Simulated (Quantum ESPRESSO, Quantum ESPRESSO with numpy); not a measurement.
# Band extrema and thermoelectric coefficients of SnI2 (invented, fluorite type), part 2 of 2

Aim: where do the bands of SnI2 (invented, fluorite type) have their extrema, how heavy are electrons and holes, and what Seebeck coefficient follows?

Quantum ESPRESSO 7.5; DFT PBEsol, scalar-relativistic, plane waves, PseudoDojo norm-conserving pseudopotentials.

So far. Step 6 (Bands along a path): On this path the gap is indirect, 1.31 eV, with the valence top at X and the conduction bottom between Γ and X. The least direct gap is 1.71 eV. Step 9 (Effective masses): The refined gap is 1.306 eV, 43 meV under the value on the ground-state mesh, which misses an extremum. Spin–orbit coupling is left out, and with these heavy atoms it can move the edges and change the masses.

## (10) Transport from the interpolated bands

The bands are interpolated by star functions and summed on a fine mesh. With rigid bands and one relaxation time τ, the Seebeck coefficient is free of τ and the conductivities scale with it.

This step: DFT PBEsol, scalar-relativistic, plane waves, PseudoDojo norm-conserving pseudopotentials (Quantum ESPRESSO with numpy post-processing).

Numbers from this step:

- hole density-of-states mass at 300 K: 2.46 m_e, all valleys
- electron density-of-states mass at 300 K: 1.21 m_e, all valleys; rough where light
- gap used: 1.306 eV

Rigid bands, constant relaxation time; rows that the mesh does not resolve are left out; x, y and z agree. Transport, by row, the first 40 of 48 rows:

| T (K) | doping (cm^-3, + holes) | mu - E_VBM (eV) | S x (uV/K) | sigma/tau x (1/(Ω m s)) | kappa_e/tau x (W/(m K s)) | S² sigma/tau x (W/(m K² s)) | R_H, B along z (cm³/C) | Lorenz number (1e-8 V²/K²) | conductivity mass (m_e) | minority/majority carriers | mean S with tau ~ 1/DOS (uV/K) |
| --- | --- | --- | --- | --- | --- | --- | --- | --- | --- | --- | --- |
| 300 | -1.00e21 | 1.567 | -38.6 | 7.25e19 | 5.01e14 | 1.08e11 | -0.00567 | 2.31 | 0.389 | 4.60e-28 | -12.5 |
| 300 | -3.00e20 | 1.425 | -89.4 | 2.26e19 | 1.50e14 | 1.80e11 | -0.0192 | 2.22 | 0.375 | 3.70e-25 | -62 |
| 300 | -1.00e20 | 1.359 | -146.2 | 7.91e18 | 5.15e13 | 1.69e11 | -0.0586 | 2.17 | 0.356 | 1.50e-23 | -93.4 |
| 300 | -3.00e19 | 1.311 | -227.2 | 2.51e18 | 1.56e13 | 1.29e11 | -0.197 | 2.07 | 0.337 | 3.10e-22 | -162.5 |
| 300 | -1.00e19 | 1.277 | -313.8 | 8.55e17 | 5.20e12 | 8.42e10 | -0.591 | 2.03 | 0.329 | 3.40e-21 | -245.7 |
| 300 | -3.00e18 | 1.244 | -414.5 | 2.59e17 | 1.56e12 | 4.45e10 | -1.97 | 2.01 | 0.327 | 4.10e-20 | -345.2 |
| 300 | -1.00e18 | 1.215 | -508.2 | 8.65e16 | 5.20e11 | 2.23e10 | -5.92 | 2 | 0.326 | 3.70e-19 | -438.7 |
| 300 | -1.00e17 | 1.155 | -706.3 | 8.66e15 | 5.20e10 | 4.32e9 | -59.2 | 2 | 0.325 | 3.80e-17 | -636.5 |
| 300 | 1.00e17 | 0.1777 | 817.6 | 4.10e15 | 2.26e10 | 2.74e9 | 29 | 1.84 | 0.688 | 3.80e-17 | 771.9 |
| 300 | 1.00e18 | 0.1181 | 619.3 | 4.10e16 | 2.26e11 | 1.57e10 | 2.9 | 1.84 | 0.688 | 3.80e-19 | 573.6 |
| 300 | 3.00e18 | 0.0895 | 524.7 | 1.23e17 | 6.79e11 | 3.38e10 | 0.966 | 1.84 | 0.688 | 4.20e-20 | 479.3 |
| 300 | 1.00e19 | 0.0578 | 421.4 | 4.10e17 | 2.27e12 | 7.28e10 | 0.29 | 1.85 | 0.687 | 3.60e-21 | 376.5 |
| 300 | 3.00e19 | 0.0277 | 328 | 1.23e18 | 6.87e12 | 1.33e11 | 0.0962 | 1.86 | 0.686 | 3.80e-22 | 284.6 |
| 300 | 1.00e20 | -0.0094 | 228.3 | 4.13e18 | 2.36e13 | 2.15e11 | 0.0286 | 1.9 | 0.682 | 2.70e-23 | 188.4 |
| 300 | 3.00e20 | -0.0545 | 144.6 | 1.25e19 | 7.59e13 | 2.61e11 | 0.00934 | 2.03 | 0.676 | 1.60e-24 | 108.4 |
| 300 | 1.00e21 | -0.1369 | 75.7 | 4.08e19 | 2.76e14 | 2.34e11 | 0.00257 | 2.25 | 0.69 | 2.00e-26 | 43.7 |
| 600 | -1.00e21 | 1.555 | -77.5 | 6.91e19 | 8.92e14 | 4.15e11 | -0.00572 | 2.15 | 0.408 | 2.50e-14 | -37.7 |
| 600 | -3.00e20 | 1.406 | -150.5 | 2.23e19 | 2.64e14 | 5.04e11 | -0.0192 | 1.97 | 0.38 | 1.50e-12 | -106.6 |
| 600 | -1.00e20 | 1.32 | -230.1 | 7.62e18 | 8.85e13 | 4.04e11 | -0.058 | 1.94 | 0.37 | 2.40e-11 | -174.1 |
| 600 | -3.00e19 | 1.247 | -326.4 | 2.33e18 | 2.68e13 | 2.48e11 | -0.194 | 1.92 | 0.363 | 3.30e-10 | -263.8 |
| 600 | -1.00e19 | 1.187 | -418.7 | 7.80e17 | 8.95e12 | 1.37e11 | -0.584 | 1.91 | 0.361 | 3.10e-9 | -354 |
| 600 | -3.00e18 | 1.124 | -521.5 | 2.35e17 | 2.69e12 | 6.38e10 | -1.95 | 1.91 | 0.36 | 3.50e-8 | -456.1 |
| 600 | -1.00e18 | 1.067 | -616 | 7.82e16 | 8.96e11 | 2.97e10 | -5.84 | 1.91 | 0.36 | 3.20e-7 | -550.3 |
| 600 | -1.00e17 | 0.9473 | -814.2 | 7.83e15 | 9.02e10 | 5.19e9 | -58.4 | 1.92 | 0.36 | 3.20e-5 | -748.5 |
| 600 | 1.00e17 | 0.4125 | 908.7 | 4.07e15 | 4.81e10 | 3.36e9 | 26.8 | 1.97 | 0.693 | 3.20e-5 | 854.1 |
| 600 | 1.00e18 | 0.2934 | 710.5 | 4.07e16 | 4.71e11 | 2.05e10 | 2.68 | 1.93 | 0.693 | 3.20e-7 | 656.2 |
| 600 | 3.00e18 | 0.2364 | 615.9 | 1.22e17 | 1.41e12 | 4.63e10 | 0.893 | 1.93 | 0.693 | 3.60e-8 | 561.6 |
| 600 | 1.00e19 | 0.1738 | 512.3 | 4.07e17 | 4.71e12 | 1.07e11 | 0.268 | 1.93 | 0.693 | 3.20e-9 | 458.1 |
| 600 | 3.00e19 | 0.1158 | 418.2 | 1.22e18 | 1.42e13 | 2.13e11 | 0.0891 | 1.94 | 0.693 | 3.50e-10 | 364.1 |
| 600 | 1.00e20 | 0.0495 | 316.3 | 4.06e18 | 4.78e13 | 4.06e11 | 0.0266 | 1.96 | 0.694 | 2.90e-11 | 262.5 |
| 600 | 3.00e20 | -0.0187 | 227.1 | 1.21e19 | 1.47e14 | 6.26e11 | 0.00869 | 2.02 | 0.697 | 2.60e-12 | 173.5 |
| 600 | 1.00e21 | -0.1172 | 142 | 3.95e19 | 5.15e14 | 7.95e11 | 0.00244 | 2.18 | 0.714 | 1.10e-13 | 87.6 |
| 900 | -1.00e21 | 1.536 | -111.7 | 6.60e19 | 1.19e15 | 8.24e11 | -0.00574 | 2.01 | 0.427 | 1.40e-9 | -65.5 |
| 900 | -3.00e20 | 1.372 | -194.4 | 2.14e19 | 3.57e14 | 8.07e11 | -0.0192 | 1.86 | 0.396 | 4.00e-8 | -142.5 |
| 900 | -1.00e20 | 1.264 | -281.1 | 7.28e18 | 1.19e14 | 5.75e11 | -0.0579 | 1.82 | 0.387 | 4.80e-7 | -223.6 |
| 900 | -3.00e19 | 1.162 | -381.5 | 2.21e18 | 3.58e13 | 3.21e11 | -0.193 | 1.81 | 0.383 | 6.00e-6 | -321.1 |
| 900 | -1.00e19 | 1.074 | -475.1 | 7.38e17 | 1.20e13 | 1.66e11 | -0.581 | 1.81 | 0.382 | 5.60e-5 | -413.7 |
| 900 | -3.00e18 | 0.9801 | -577.8 | 2.22e17 | 3.82e12 | 7.40e10 | -1.93 | 1.92 | 0.382 | 6.20e-4 | -516.5 |
| 900 | -1.00e18 | 0.895 | -667.1 | 7.45e16 | 1.91e12 | 3.31e10 | -5.74 | 2.84 | 0.38 | 0.0056 | -609 |
| 900 | -1.00e17 | 0.7421 | -593.8 | 1.19e16 | 4.57e12 | 4.21e9 | -30.2 | 42.6 | - | 0.29 | -696 |

Mean of the diagonal. Table of Seebeck coefficient by p-type doping:

| p-type doping (cm^-3) | 300 K (μV/K) | 600 K (μV/K) | 900 K (μV/K) |
| --- | --- | --- | --- |
| 1.0e17 | 818 | 909 | 274 |
| 1.0e18 | 619 | 710 | 750 |
| 3.0e18 | 525 | 616 | 673 |
| 1.0e19 | 421 | 512 | 572 |
| 3.0e19 | 328 | 418 | 478 |
| 1.0e20 | 228 | 316 | 375 |
| 3.0e20 | 145 | 227 | 284 |
| 1.0e21 | 75.7 | 142 | 191 |

The density of states has structure finer than the step of the table below, so its rows give means over 0.1 eV, whole bins alone (the curve runs from -1.5 to 2.8 eV). Peaks (eV: height): -1.00: 5.53, -0.86: 6.02, -0.52: 6.00.

The density of states by energy, zero at the valence-band maximum; means over each step:

| energy (eV) | density of states (states/eV/cell) |
| --- | --- |
| -1.4 | 2.21 |
| -1.3 | 2.30 |
| -1.2 | 3.18 |
| -1.1 | 4.11 |
| -1.0 | 4.80 |
| -0.9 | 4.87 |
| -0.8 | 4.67 |
| -0.7 | 4.11 |
| -0.6 | 5.17 |
| -0.5 | 5.44 |
| -0.4 | 4.16 |
| -0.3 | 2.74 |
| -0.2 | 1.64 |
| -0.1 | 1.00 |
| 0.0 | 0.236 |
| 0.1 | 0 |
| 0.2 | 0 |
| 0.3 | 0 |
| 0.4 | 0 |
| 0.5 | 0 |
| 0.6 | 0 |
| 0.7 | 0 |
| 0.8 | 0 |
| 0.9 | 0 |
| 1.0 | 0 |
| 1.1 | 0 |
| 1.2 | 0 |
| 1.3 | 0.0604 |
| 1.4 | 0.372 |
| 1.5 | 0.566 |
| 1.6 | 0.821 |
| 1.7 | 1.11 |
| 1.8 | 1.24 |
| 1.9 | 1.36 |
| 2.0 | 1.47 |
| 2.1 | 1.58 |
| 2.2 | 1.70 |
| 2.3 | 1.85 |
| 2.4 | 1.99 |
| 2.5 | 2.20 |
| 2.6 | 2.43 |
| 2.7 | 2.76 |

Settings: bands on 14×14×14 points, 692 star functions (5 a point), sums on 90×90×90; no shift of the gap.

The thermal density-of-states mass of electrons, 1.2 mₑ, agrees with 1.2 mₑ from the curvature and the valley count.

## (11) Results

```json
{
  "gap": "1.306 eV, indirect",
  "valence-band maximum": "X",
  "conduction-band minimum": "Γ–X at 0.45",
  "electron masses (mₑ)": "0.253, 0.253, 0.758",
  "electron valleys": "6",
  "hole masses (mₑ)": "0.269, 2.49, 2.49",
  "hole valleys": "3",
  "Seebeck coefficient at 300 K, n-type 1e19 cm⁻³ (x, y, z)": "-314, -314, -314 µV/K",
  "Seebeck coefficient at 300 K, p-type 1e19 cm⁻³ (x, y, z)": "421, 421, 421 µV/K"
}
```

What this shows: SnI2 (invented, fluorite type) has an indirect gap of 1.31 eV at this level, from X to Γ–X at 0.45, with conductivity masses of 0.33 mₑ (from the curvature) for electrons and 0.67 mₑ for holes. The conduction valley is anisotropic: its heaviest mass is 3.0 times its lightest. At 1e20 cm⁻³ and 300 K the power factor over τ is larger for holes, by a factor of 1.3; equal relaxation times are assumed, which favours heavy bands. At low doping and high temperature, carriers excited across this gap cut the Seebeck coefficient and raise the Lorenz number. Between 1e17 and 1e18 cm⁻³ the Seebeck coefficient of holes falls by 198 µV/K, the (k/e) ln 10 = 198 µV/K a decade of a non-degenerate gas. Semilocal functionals usually give gaps that are too small, and light masses that are too light along with them. Spin–orbit coupling is left out, which can shift and split bands of the heavier elements. The structure was built on a prototype and is not known to exist; its stability against other structures was not tested.

Wall times in the study that this comes from, which may hold more runs than are used here (Quantum ESPRESSO's pw.x, PBEsol, SnI2, 3 atoms, cutoff 72 Ry), all on 4 MPI ranks of Arm Neoverse V1, shared host:

| run | k-mesh | dense mesh | runs | wall time |
| --- | --- | --- | --- | --- |
| SCF | 4×4×4 | – | 1 | 6.8 s |
| cell relaxation | 6×6×6 | – | 1 | 89 s |
| SCF | 6×6×6 | – | 1 | 18 s |
| states at fixed density | 14×14×14 | 14×14×14 | 1 | 59 s |
| bands at fixed density | – | – | 4 | 10 to 86 s each |

Each time is that of one step. Some steps read the files of earlier runs, which need not all be listed here.

[Launcher and loader lines and one remark on files are left out of these logs.]

[Logs are printed without paths, hosts, clocks, repeated set-up lines and the standing remarks that a program may print on its own settings, such as how far it seeks lower states.]

[Hosts, paths, dates, database ids (printed as entryN), source tags and the programs' standing remarks are cut or masked in the printed files.]
